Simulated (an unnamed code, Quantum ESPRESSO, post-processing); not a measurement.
Entries from a set of simulations; values are calculated unless marked as measured.

```xyz
14
Lattice="7.500 0.000 0.000 0.000 7.500 0.000 0.000 0.000 36.500" Properties=species:S:1:pos:R:3 subject="Ballistic transmission: Pd chain with one bond drawn out by 1.5 Å" method="plane-wave DFT, PBE, GBRV ultrasoft pseudopotentials (and 3 further levels or steps)" program="Quantum ESPRESSO 7.5, the unnamed code and post-processing" settings_of_one_run="cutoff 34 Ry, smearing, Marzari-Vanderbilt smearing, smearing width 0.01 Ry, SCF threshold 1.00e-7 Ry, gbrv-pbe-1.5 potentials, 1×1×3 k-mesh, mpi ranks 4, pools 1, omp threads 1" notes="The program’s warnings: large negative density. The geometry is as built, not relaxed, and the leads are short. The chain ran without spin polarisation; chains of d metals can be magnetic." conductance_from_t_at_the_fermi_level_a_cell="0.892 G₀" lead_channels_per_spin="4.00" the_same_conductance_by_dft="0.670 G₀"
Pd    3.750    3.750    0.000
Pd    3.750    3.750    2.500
Pd    3.750    3.750    5.000
Pd    3.750    3.750    7.500
Pd    3.750    3.750   10.000
Pd    3.750    3.750   12.500
Pd    3.750    3.750   15.000
Pd    3.750    3.750   19.000
Pd    3.750    3.750   21.500
Pd    3.750    3.750   24.000
Pd    3.750    3.750   26.500
Pd    3.750    3.750   29.000
Pd    3.750    3.750   31.500
Pd    3.750    3.750   34.000
```

Measured cost of this study's runs, whether or not they are used above (PBE, Pd, 14 atoms), on shared hosts:

| program | run | k-mesh | cutoff | hardware | wall time |
| --- | --- | --- | --- | --- | --- |
| unnamed code | SCF and transmission | 1×1×4 | 420 eV | 4 threads of Arm Neoverse V2 | 51 s |

Each time is that of one step. Some steps read the files of earlier runs, which need not all be listed here.

[Logs are printed without paths, hosts, clocks, repeated set-up lines and the standing remarks that a program may print on its own settings, such as how far it seeks lower states.]

[Hosts, paths, dates, database ids (printed as entryN), source tags and the programs' standing remarks are cut or masked in the printed files.]

[Maps of the electrostatic potential energy from the unnamed code leave out the sawtooth potential of an applied field or a dipole correction, so their vacuum need not be flat; planar profiles and work functions include it.]
